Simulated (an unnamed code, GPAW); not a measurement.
**A 13-layer slab of Ta(111): work function by functional and basis**

Aim: the work function of both faces of a 13-layer slab of Ta(111), and its spread over functionals and bases.

Main program and level: GPAW 26.7.0 and the unnamed code; unnamed-code plane waves; slab in vacuum with a dipole correction, relaxation; PAW set soft_1, in the first sound run; inputs show where later runs differ.

**1. The structure**

The cell holds 13 atoms: 13 Ta. Its edges and angles: a = 4.681 Å, b = 4.681 Å, c = 29.466 Å, α = 90.0°, β = 90.0°, γ = 60.0°. Vacuum lies along c.

**2. Relaxation**

The atoms are relaxed first, since the surface dipole, and with it the work function, follows the positions of the outer layers. The lowest 6 atoms are held at bulk positions and keep their forces.

File input.yaml:

```yaml
crystal:
  lattice:
    - [4.6810468915, 0.0, 0.0]
    - [2.3405234457, 4.0539055243, 0.0]
    - [0.0, 0.0, 29.4661763461]
  atoms:
    - { symbol: Ta, position: [0.0, 0.0, 0.3054349466] }
    - { symbol: Ta, position: [0.3333333333, 0.3333333333, 0.3378624555] }
    - { symbol: Ta, position: [0.6666666667, 0.6666666667, 0.3702899644] }
    - { symbol: Ta, position: [0.0, 0.0, 0.4027174733] }
    - { symbol: Ta, position: [0.3333333333, 0.3333333333, 0.4351449822] }
    - { symbol: Ta, position: [0.6666666667, 0.6666666667, 0.4675724911] }
    - { symbol: Ta, position: [0.0, 0.0, 0.5] }
    - { symbol: Ta, position: [0.3333333333, 0.3333333333, 0.5324275089] }
    - { symbol: Ta, position: [0.6666666667, 0.6666666667, 0.5648550178] }
    - { symbol: Ta, position: [0.0, 0.0, 0.5972825267] }
    - { symbol: Ta, position: [0.3333333333, 0.3333333333, 0.6297100356] }
    - { symbol: Ta, position: [0.6666666667, 0.6666666667, 0.6621375445] }
    - { symbol: Ta, position: [0.0, 0.0, 0.6945650534] }
kpoints:
  mp_grid: { grid: [8, 8, 1] }
hamiltonian:
  xc: pbe
  pseudopotentials: { kind: paw, paw: { folder: soft_1 } }
scf:
  occupations: { method: fermi_dirac, width: 0.1 }
efield:
  axis: 3
  dipole_correction: true
  ramp_width: 0.05
relax:
  f_tol: 0.02
  max_steps: 60
  constraints: [{ sites: [0, 1, 2, 3, 4, 5] }]
output:
  write_potential: true
  write_density: true
  volumetric_format: npy
```

Launch:

```bash
dft run input.yaml --threads 4 --pin off --max-ram 8192MiB --backend cpu --events-out ev --progress --plain --runs-dir out
```

Numbers of over 12 decimals in the logs are rounded to 6 here.

The log of the run:

```text
Engine: dft, x86_64-unknown-linux-gnu
Pseudopotentials: kind: paw
Pseudopotential: Ta, paw, valence charge 13, recommended cutoff 420 eV (normal), soft_1/Ta.paw
Functional definition: PBE
  parameter kappa = 0.804
  parameter beta = 0.066725
  exchange = pbe_x(kappa = kappa, mu = beta*pi^2/3)
  correlation = pbe_c(beta = beta)
Crystal: 13 atoms, lattice volume = 559.166 Å³
Basis set: ecut = 420 eV, 10953 PW (Γ), exchange–correlation on 64×64×400 points (8 copies of the dense FFT grid, shifted against one another)
Bands: 102, of which v1, the nominal top of the filled ones, is band 85 counted from 1 (84 counted from 0)
Symmetry: 6 space group operations
k-points: 10 of 64 (time reversal used)
Non-local potential: Ta, projectors of the file, l = 0: 3, l = 1: 2, l = 2: 2, l = 3: 1
PAW form: soft (Blöchl's): semilocal exchange-correlation on the pseudo side does not see the compensation charge
PAW one-centre angular grid: Ta, 590 points (default); XC on 64 Gauss nodes
Initial density: superposition of atomic densities (neutral atoms: chi_scale 0, normalization atom)
Initial wavefunctions: pseudopotential atomic-orbital guess
Functional: x = pbe(κ = 0.804, μ = 0.219515), c = pbe(β = 0.066725)
SCF iter   1: F=—  HF=-129135.757536 eV  |F-HF|=—  |Δ(HF+E_count)|=         —  Δρ=4.63e-2  dr2=2.40e2  ethr=3.10e-3  p=0.000 e·Å  D=1.17e-14 V/Å  ΔV_dip=-0.00 eV  dr2_dipole=5.03e-9  V_vac-E_F(+/−)=7.55/7.55 eV  ⟨swp⟩=10.1  Hψ=5154  notcnv=0
efield: sawtooth ramp at fractional position 0.9750 (placed from the atoms, in the widest stretch of the axis that holds none; the zero of the levels goes with the place), width 0.0500; the density the first Hamiltonian is built on has a dipole p = 0.000 e·Å; the dipole correction subtracts the counter field D = 1.17e-14 V/Å, which shifts the + side's vacuum level by -0.00 eV against the − side's; the planar-averaged density in the ramp window peaks in size at 6.3e-7 e/Å³
preconditioner: auto → LDOS  [metal: Δε(μ)=0.046 eV  Ē_g=4.317 eV  σ=0.100 eV  W_gap=0.12  n_scr=110 (ndim 8)  ℏωp=12.7 eV  f_vac=0.495  D(μ)=9.78/eV (n_scr^D=70)  β→1.0]
SCF iter   2: F=—  HF=-129147.081198 eV  |F-HF|=—  |Δ(HF+E_count)|=    1.13e1  Δρ=7.43e-2  dr2=1.29e3  ethr=3.10e-3  p=0.000 e·Å  D=1.27e-5 V/Å  ΔV_dip=-0.00 eV  dr2_dipole=7.84e-6  V_vac-E_F(+/−)=-1.07/-1.07 eV  ⟨swp⟩=20.1  Hψ=11234  notcnv=0  defer=5  recentre
SCF iter   3: F=—  HF=-129128.701475 eV  |F-HF|=—  |Δ(HF+E_count)|=    1.84e1  Δρ=2.85e-2  dr2=1.02e2  ethr=3.10e-3  p=-0.000 e·Å  D=-7.74e-7 V/Å  ΔV_dip=0.00 eV  dr2_dipole=1.23e-8  V_vac-E_F(+/−)=6.12/6.12 eV  ⟨swp⟩=13.6  Hψ=5627  notcnv=0
SCF iter   4: F=—  HF=-129125.937417 eV  |F-HF|=—  |Δ(HF+E_count)|=    2.76e0  Δρ=8.05e-3  dr2=3.04e0  ethr=3.10e-3  p=-0.000 e·Å  D=-6.01e-5 V/Å  ΔV_dip=0.00 eV  dr2_dipole=2.50e-8  V_vac-E_F(+/−)=9.92/9.95 eV  ⟨swp⟩=8.7  Hψ=2509  notcnv=0  defer=14
SCF iter   5: F=—  HF=-129125.334089 eV  |F-HF|=—  |Δ(HF+E_count)|=   6.03e-1  Δρ=4.42e-3  dr2=8.40e-1  ethr=1.80e-3  p=-0.000 e·Å  D=-2.50e-5 V/Å  ΔV_dip=0.00 eV  dr2_dipole=4.13e-8  V_vac-E_F(+/−)=7.47/7.49 eV  ⟨swp⟩=4.8  Hψ=1545  notcnv=0  defer=5
SCF iter   6: F=—  HF=-129125.043238 eV  |F-HF|=—  |Δ(HF+E_count)|=   2.91e-1  Δρ=2.57e-3  dr2=5.57e-1  ethr=4.97e-4  p=-0.000 e·Å  D=-2.45e-5 V/Å  ΔV_dip=0.00 eV  dr2_dipole=1.48e-7  V_vac-E_F(+/−)=4.11/4.12 eV  ⟨swp⟩=6.3  Hψ=2055  notcnv=0  defer=4
SCF iter   7: F=—  HF=-129125.026035 eV  |F-HF|=—  |Δ(HF+E_count)|=   1.72e-2  Δρ=6.58e-4  dr2=1.37e-2  ethr=3.30e-4  p=-0.000 e·Å  D=-1.26e-5 V/Å  ΔV_dip=0.00 eV  dr2_dipole=1.83e-10  V_vac-E_F(+/−)=4.09/4.10 eV  ⟨swp⟩=1.9  Hψ=1109  notcnv=0  defer=1
SCF iter   8: F=—  HF=-129125.024555 eV  |F-HF|=—  |Δ(HF+E_count)|=   1.48e-3  Δρ=3.78e-4  dr2=1.18e-2  ethr=8.13e-6  p=-0.000 e·Å  D=-4.92e-6 V/Å  ΔV_dip=0.00 eV  dr2_dipole=4.03e-9  V_vac-E_F(+/−)=3.67/3.67 eV  ⟨swp⟩=3.2  Hψ=1613  notcnv=0
SCF iter   9: F=—  HF=-129125.025373 eV  |F-HF|=—  |Δ(HF+E_count)|=   8.18e-4  Δρ=1.22e-4  dr2=8.23e-4  ethr=6.98e-6  p=-0.000 e·Å  D=-6.29e-7 V/Å  ΔV_dip=0.00 eV  dr2_dipole=8.81e-10  V_vac-E_F(+/−)=3.39/3.39 eV  ⟨swp⟩=2.4  Hψ=1186  notcnv=0  defer=1
SCF iter  10: F=—  HF=-129125.025213 eV  |F-HF|=—  |Δ(HF+E_count)|=   1.61e-4  Δρ=8.41e-5  dr2=4.66e-4  ethr=4.87e-7  p=-0.000 e·Å  D=-1.01e-6 V/Å  ΔV_dip=0.00 eV  dr2_dipole=3.27e-12  V_vac-E_F(+/−)=3.51/3.51 eV  ⟨swp⟩=2.3  Hψ=1462  notcnv=0
SCF iter  11: F=—  HF=-129125.025209 eV  |F-HF|=—  |Δ(HF+E_count)|=   3.56e-6  Δρ=1.74e-5  dr2=1.02e-5  ethr=5.92e-9  p=-0.000 e·Å  D=-2.87e-7 V/Å  ΔV_dip=0.00 eV  dr2_dipole=1.11e-11  V_vac-E_F(+/−)=3.51/3.51 eV  ⟨swp⟩=14.6  Hψ=10467  notcnv=0
SCF iter  12: F=-129125.025211 eV  HF=-129125.025211 eV  |F-HF|=3.34e-8  |Δ(HF+E_count)|=   1.48e-6  Δρ=4.77e-6  dr2=3.15e-7  ethr=5.92e-9  p=-0.000 e·Å  D=-1.49e-7 V/Å  ΔV_dip=0.00 eV  dr2_dipole=9.20e-14  V_vac-E_F(+/−)=3.52/3.52 eV  ⟨swp⟩=13.6  Hψ=9169  notcnv=0
SCF 1 converged in 12 iterations: F = -129125.025211 eV  dr2 = 3.15e-7
  greatest PAW one-centre occupation: 0.999 electrons in one spin orbital (limit 2), on the Ta atom at site 7 (counted from 0), in its partial waves of l = 0
relax step   1: F+E_penalty+E_count = -129125.02521067 eV  Δ(F+E_penalty+E_count) = +0.000e0 eV  max|allowed force component| = 1.978e0 eV/Å  Δτ_max = 0.0000 Å  (12 SCF iters, dr2 threshold 1.00e-5 eV, accepted)
Initial density: handed on by an earlier stage of this run
Initial wavefunctions: those handed on with the density
iter 1 solved again at ethr=2.96e-3 eV; its pass at ethr=3.10e-3 eV (dr2=5.00e0 eV) is discarded
SCF iter   1: F=—  HF=-129125.524246 eV  |F-HF|=—  |Δ(HF+E_count)|=         —  Δρ=8.24e-3  dr2=5.61e0  ethr=2.96e-3  p=-0.000 e·Å  D=-2.60e-7 V/Å  ΔV_dip=0.00 eV  dr2_dipole=2.03e0  V_vac-E_F(+/−)=3.53/3.53 eV  ⟨swp⟩=1.0  Hψ=3640  notcnv=0
efield: sawtooth ramp at fractional position 0.9750 (handed on by an earlier solve), width 0.0500; the density the first Hamiltonian is built on has a dipole p = -0.000 e·Å; the dipole correction subtracts the counter field D = -2.60e-7 V/Å, which shifts the + side's vacuum level by +0.00 eV against the − side's; the planar-averaged density in the ramp window peaks in size at 3.8e-7 e/Å³
preconditioner: auto → LDOS  [metal: Δε(μ)=0.012 eV  Ē_g=3.601 eV  σ=0.100 eV  W_gap=0.03  n_scr=110 (ndim 8)  ℏωp=12.7 eV  f_vac=0.508  D(μ)=18.46/eV (n_scr^D=124)  β→1.0]
[...]
SCF iter   6: F=-129125.407491 eV  HF=-129125.407493 eV  |F-HF|=1.63e-6  |Δ(HF+E_count)|=   8.15e-7  Δρ=1.65e-5  dr2=5.10e-6  ethr=1.15e-8  p=-0.039 e·Å  D=-1.27e-2 V/Å  ΔV_dip=0.37 eV  dr2_dipole=5.55e-10  V_vac-E_F(+/−)=3.87/3.50 eV  ⟨swp⟩=14.3  Hψ=10205  notcnv=0
SCF 3 converged in 6 iterations: F = -129125.407491 eV  dr2 = 5.10e-6
  Residual-converged pass: ⟨swp⟩=1.0  Hψ=1060  notcnv=0  max |occ|·‖R‖ = 7.0e-9 eV (tolerance 1.0e-8 eV)  dr2=5.10e-6  dr2_onsite=1.96e-8  max |Δocc| = 8.9e-11
relax step   3: F+E_penalty+E_count = -129125.40749111 eV  Δ(F+E_penalty+E_count) = -2.051e-2 eV  max|allowed force component| = 1.989e-1 eV/Å  Δτ_max = 0.1175 Å  (6 SCF iters, dr2 threshold 1.94e-5 eV, accepted)
[...]
relax step   4: F+E_penalty+E_count = -129125.41508225 eV  Δ(F+E_penalty+E_count) = -7.591e-3 eV  max|allowed force component| = 2.063e-2 eV/Å  Δτ_max = 0.0390 Å  (6 SCF iters, dr2 threshold 3.14e-6 eV, accepted)
SCF iter   1: F=—  HF=-129125.415255 eV  |F-HF|=—  |Δ(HF+E_count)|=         —  Δρ=2.84e-4  dr2=6.90e-3  ethr=1.97e-5  p=-0.038 e·Å  D=-1.22e-2 V/Å  ΔV_dip=0.36 eV  dr2_dipole=1.20e-3  V_vac-E_F(+/−)=3.86/3.50 eV  ⟨swp⟩=1.9  Hψ=1315  notcnv=0
efield: sawtooth ramp at fractional position 0.9750 (handed on by an earlier solve), width 0.0500; the density the first Hamiltonian is built on has a dipole p = -0.038 e·Å; the dipole correction subtracts the counter field D = -1.22e-2 V/Å, which shifts the + side's vacuum level by +0.36 eV against the − side's; the planar-averaged density in the ramp window peaks in size at 2.9e-7 e/Å³
preconditioner: auto → LDOS  [metal: Δε(μ)=0.024 eV  Ē_g=3.613 eV  σ=0.100 eV  W_gap=0.06  n_scr=110 (ndim 8)  ℏωp=12.7 eV  f_vac=0.508  D(μ)=17.79/eV (n_scr^D=124)  β→1.0]
SCF iter   2: F=—  HF=-129125.415120 eV  |F-HF|=—  |Δ(HF+E_count)|=   1.35e-4  Δρ=7.62e-5  dr2=1.03e-4  ethr=4.08e-6  p=-0.038 e·Å  D=-1.23e-2 V/Å  ΔV_dip=0.36 eV  dr2_dipole=2.84e-7  V_vac-E_F(+/−)=3.86/3.50 eV  ⟨swp⟩=2.0  Hψ=1308  notcnv=0  defer=1
SCF iter   3: F=—  HF=-129125.415124 eV  |F-HF|=—  |Δ(HF+E_count)|=   4.32e-6  Δρ=3.49e-5  dr2=3.17e-5  ethr=6.09e-8  p=-0.038 e·Å  D=-1.22e-2 V/Å  ΔV_dip=0.36 eV  dr2_dipole=4.99e-7  V_vac-E_F(+/−)=3.86/3.50 eV  ⟨swp⟩=2.2  Hψ=1663  notcnv=0
SCF iter   4: F=—  HF=-129125.415132 eV  |F-HF|=—  |Δ(HF+E_count)|=   8.38e-6  Δρ=1.23e-5  dr2=4.44e-6  ethr=1.88e-8  p=-0.037 e·Å  D=-1.21e-2 V/Å  ΔV_dip=0.36 eV  dr2_dipole=1.54e-8  V_vac-E_F(+/−)=3.86/3.50 eV  ⟨swp⟩=1.7  Hψ=1188  notcnv=0
SCF iter   5: F=—  HF=-129125.415133 eV  |F-HF|=—  |Δ(HF+E_count)|=   2.78e-7  Δρ=3.37e-6  dr2=3.86e-7  ethr=2.63e-9  p=-0.037 e·Å  D=-1.21e-2 V/Å  ΔV_dip=0.36 eV  dr2_dipole=2.06e-8  V_vac-E_F(+/−)=3.86/3.50 eV  ⟨swp⟩=1.9  Hψ=1193  notcnv=0
SCF iter   6: F=-129125.415133 eV  HF=-129125.415133 eV  |F-HF|=1.79e-9  |Δ(HF+E_count)|=   7.28e-8  Δρ=6.90e-7  dr2=6.35e-9  ethr=5.92e-11  p=-0.037 e·Å  D=-1.21e-2 V/Å  ΔV_dip=0.36 eV  dr2_dipole=3.07e-10  V_vac-E_F(+/−)=3.85/3.50 eV  ⟨swp⟩=11.1  Hψ=8015  notcnv=0
SCF 5 converged in 6 iterations: F = -129125.415133 eV  dr2 = 6.35e-9
relax step   5: F+E_penalty+E_count = -129125.41513274 eV  Δ(F+E_penalty+E_count) = -5.049e-5 eV  max|allowed force component| = 5.206e-3 eV/Å  Δτ_max = 0.0043 Å  (6 SCF iters, accepted)
NSCF: frozen V_eff on 10 k-points
the band table was solved once a step of the walk had ended and its energy, with any forces and stress, was formed, with the checks that follow a solve (5169 applications of the Hamiltonian). They found nothing against the state; the energy, forces and stress were not computed again (output.eigenvalues in the input reference)
WARN: The output density's exchange-correlation potential varies sharply where the density is thin. Do not read a vacuum level from v_tot or v_xc, or from such a field of the output density. On a cell that repeats whose density bears no net charge and no dipole along the vacuum's axis use v_es (v_loc + v_h of the components); under efield.dipole_correction with no amplitude use v_es + v_field, which holds any externa [...]
SCF converged after 6 iterations
Free energy (F): -129125.415133 eV
Harris-Foulkes:  -129125.415133 eV  (|F-HF|=1.79e-9)
Internal energy: -129124.832875 eV  (E = F + TS)
E sigma→0 (E₀):  -129125.124004 eV
Entropy (-TS):   -0.582258 eV (-44.789 meV/atom)
Fermi energy:    5.736247 eV
Dipole field:    D = -0.012089 V/Å  (p = -0.037356 e·Å, saw-weighted, corrected)
Work function:   Φ+ = 3.8546 eV   Φ− = 3.4984 eV
Levels:          The Fermi level and band energies are counted from a zero that moves with the ramp; work functions are not
--- Per-component energies (eV) ---
  E_band       = -3543.454306
  E_kinetic    = 5102.886823
  E_local      = -232644.758494  (includes V_loc(G=0)·N_el)
  E_nonlocal   = -142.944216
  E_hartree    = 114251.820885
  E_xc         = -4166.442427
  E_vxc        = -3024.141619  (∫ρ·V_xc dr)
  E_paw        = -107959.056867  (= ΣΔE_a)
  E_vpaw       = -1338.099877  (= ΣTr[D̂ρ^β])
  E_aug_tail   = 0.001212  (compensation charges beyond the density's cutoff)
  E_efield     = 0.000226  (sawtooth field / dipole correction)
  E_vefield    = -0.023224  (∫n·V_field dr)
  E_ewald      = 96433.659982
  E_smearing   = -0.582258  (= −TS)
  E_closure    = -0.000000  (closes the sum)
  Σ components = -129125.415133   (vs F -129125.415133, Δ=0.00e0)
--- Forces (eV/Å), atoms counted from 1 ---
  atom   1  Ta     0.00000000    -0.00000000     1.96531379
  atom   2  Ta     0.00000000     0.00000000     0.21076289
  atom   3  Ta    -0.00000000     0.00000000    -1.30739112
  atom   4  Ta    -0.00000000     0.00000000    -0.68218647
  atom   5  Ta    -0.00000000     0.00000000    -0.21212406
  atom   6  Ta    -0.00000000    -0.00000000     0.02940175
  atom   7  Ta     0.00000000     0.00000000    -0.00018295
  atom   8  Ta     0.00000000     0.00000000     0.00021958
  atom   9  Ta    -0.00000000    -0.00000000     0.00165084
  atom  10  Ta    -0.00000000     0.00000000    -0.00520613
  atom  11  Ta     0.00000000     0.00000000    -0.00432121
  atom  12  Ta     0.00000000     0.00000000     0.00036076
  atom  13  Ta    -0.00000000     0.00000000     0.00373286
  max |Σ_I F_I| component: 3.05e-5 eV/Å
--- Band table (eV; the first three rows and the last of 10) ---
  k-point 0: bands = [... 81 lower, 5.1406, 5.4303, 5.4303, 5.5189, 5.7809, 5.9033, 5.9033, 6.1785, ... 13 higher]
  k-point 1: bands = [... 81 lower, 5.3035, 5.5069, 5.5282, 5.7166, 5.8705, 5.9159, 6.0471, 6.2315, ... 13 higher]
  k-point 2: bands = [... 81 lower, 5.5897, 5.7260, 5.7637, 5.8557, 5.9674, 6.0313, 6.2545, 6.3033, ... 13 higher]
  k-point 9: bands = [... 81 lower, 5.3753, 5.4220, 5.4373, 5.6119, 5.7025, 5.7602, 5.8154, 6.0716, ... 13 higher]
--- Relaxed structure (5 steps of the walk, 5 accepted, 0 SCFs on fresh bases) ---
  F+E_penalty+E_count = -129125.41513274 eV   max|allowed force component| = 5.206e-3 eV/Å
  atoms:
    - { symbol: Ta, position: [0.0, 0.0, 0.3054349466] }
    - { symbol: Ta, position: [0.333333, 0.333333, 0.3378624555] }
    - { symbol: Ta, position: [0.666667, 0.666667, 0.370290] }
    - { symbol: Ta, position: [0.0, 0.0, 0.4027174733] }
    - { symbol: Ta, position: [0.333333, 0.333333, 0.4351449822] }
    - { symbol: Ta, position: [0.666667, 0.666667, 0.467572] }
    - { symbol: Ta, position: [2.488126408512184e-19, -1.2440632042560943e-19, 0.500534] }
    - { symbol: Ta, position: [0.333333, 0.333333, 0.533615] }
    - { symbol: Ta, position: [0.666667, 0.666667, 0.565347] }
    - { symbol: Ta, position: [-4.846738995104e-19, 2.4233694975519974e-19, 0.596242] }
    - { symbol: Ta, position: [0.333333, 0.333333, 0.634027] }
    - { symbol: Ta, position: [0.666667, 0.666667, 0.660705] }
    - { symbol: Ta, position: [-4.272495375661964e-18, 2.1362476878309845e-18, 0.685395] }
```

The job ended after 1.8 min (4 threads of AMD EPYC 7R43, shared host; peak memory 1.5 GiB; 7.2 min of CPU time).

The steps of the relaxation:

```
step  energy less that of the first step (eV)  largest force component (eV/Å)
   1                                   0.0000                          1.9784
   2                                  -0.3618                          0.5577
   3                                  -0.3823                          0.1989
   4                                  -0.3899                          0.0206
   5                                  -0.3899                          0.0052
```

Forces are held to the 6 operations that the run works with; a distortion that breaks them can't arise in this run.

The atoms that moved most (Å):

```
atom     dx     dy      dz  length
Ta13  0.000  0.000  -0.270   0.270
Ta11  0.000  0.000   0.127   0.127
Ta12  0.000  0.000  -0.042   0.042
 Ta8  0.000  0.000   0.035   0.035
Ta10  0.000  0.000  -0.031   0.031
 Ta7  0.000  0.000   0.016   0.016
 Ta9  0.000  0.000   0.014   0.014
```

The relaxed structure:

```cif
data_structure
_symmetry_space_group_name_H-M 'P 1'
_symmetry_Int_Tables_number 1
_cell_length_a 4.6810
_cell_length_b 4.6810
_cell_length_c 29.4662
_cell_angle_alpha 90.000
_cell_angle_beta 90.000
_cell_angle_gamma 60.000
_cell_volume 559.17
loop_
_atom_site_label
_atom_site_type_symbol
_atom_site_fract_x
_atom_site_fract_y
_atom_site_fract_z
_atom_site_occupancy
Ta1 Ta 0.00000 0.00000 0.30543 1
Ta2 Ta 0.33333 0.33333 0.33786 1
Ta3 Ta 0.66667 0.66667 0.37029 1
Ta4 Ta 0.00000 0.00000 0.40272 1
Ta5 Ta 0.33333 0.33333 0.43514 1
Ta6 Ta 0.66667 0.66667 0.46757 1
Ta7 Ta 0.00000 0.00000 0.50053 1
Ta8 Ta 0.33333 0.33333 0.53361 1
Ta9 Ta 0.66667 0.66667 0.56535 1
Ta10 Ta 0.00000 0.00000 0.59624 1
Ta11 Ta 0.33333 0.33333 0.63403 1
Ta12 Ta 0.66667 0.66667 0.66071 1
Ta13 Ta 0.00000 0.00000 0.68539 1
```

This step gave:

```yaml
free_energy: -129125.4151 eV
smearing_term_ts: 0.5823 eV
symmetry_operations: 6
upper_work_function: 3.855 eV
lower_work_function: 3.498 eV
dipole_along_the_normal: -0.03736 e·Å
dipole_field: -0.01209 V/Å
vacuum_level_above: 9.591 eV
vacuum_level_below: 9.235 eV
```

The electrostatic potential energy of an electron (with the applied field's), less the Fermi level, planar mean by z:

z (Å), electrostatic potential energy of an electron (with the applied field's), less the Fermi level, planar mean (eV) and a bar from the least value:
```
        0        3.7 ##############################
        1        3.5 #############################
        2        3.5 #############################
        3        3.5 #############################
        4        3.5 #############################
        5        3.5 #############################
        6        3.5 #############################
        7        3.2 #############################
        8        0.9 ########################
        9       -7.7 ########
       10       -9.5 ####
       11       -9.6 ####
       12       -9.5 ####
       13       -9.5 ####
       14       -9.4 ####
       15       -9.4 ####
       16       -9.8 ####
       17      -10.1 ###
       18       -8.4 ######
       19      -11.7 
       20      -11.5 
       21       -0.6 #####################
       22        3.4 #############################
       23        3.8 ##############################
       24        3.8 ##############################
       25        3.9 ##############################
       26        3.9 ##############################
       27        3.9 ##############################
       28        3.9 ##############################
       29        3.8 ##############################
```

Valence density, planar mean against z:

```
z (Å)  valence density, planar mean (e/Å³)
    4                               1.1e-5
    5                               9.5e-5
    6                               8.4e-4
    7                              0.00754
    8                               0.0775
    9                                0.604
   10                                0.698
   11                                0.700
   12                                0.708
   13                                0.709
   14                                0.706
   15                                0.705
   16                                0.735
   17                                0.753
   18                                0.630
   19                                0.867
   20                                0.818
   21                                0.156
   22                               0.0130
   23                              0.00141
   24                               1.5e-4
   25                               1.7e-5
```

The relaxation lowered the energy of the cell by 0.390 eV.

(Part 1 of 4 ends here.)

[Logs are printed without paths, hosts, clocks, repeated set-up lines and the standing remarks that a program may print on its own settings, such as how far it seeks lower states.]

[Hosts, paths, dates, database ids (printed as entryN), source tags and the programs' standing remarks are cut or masked in the printed files.]
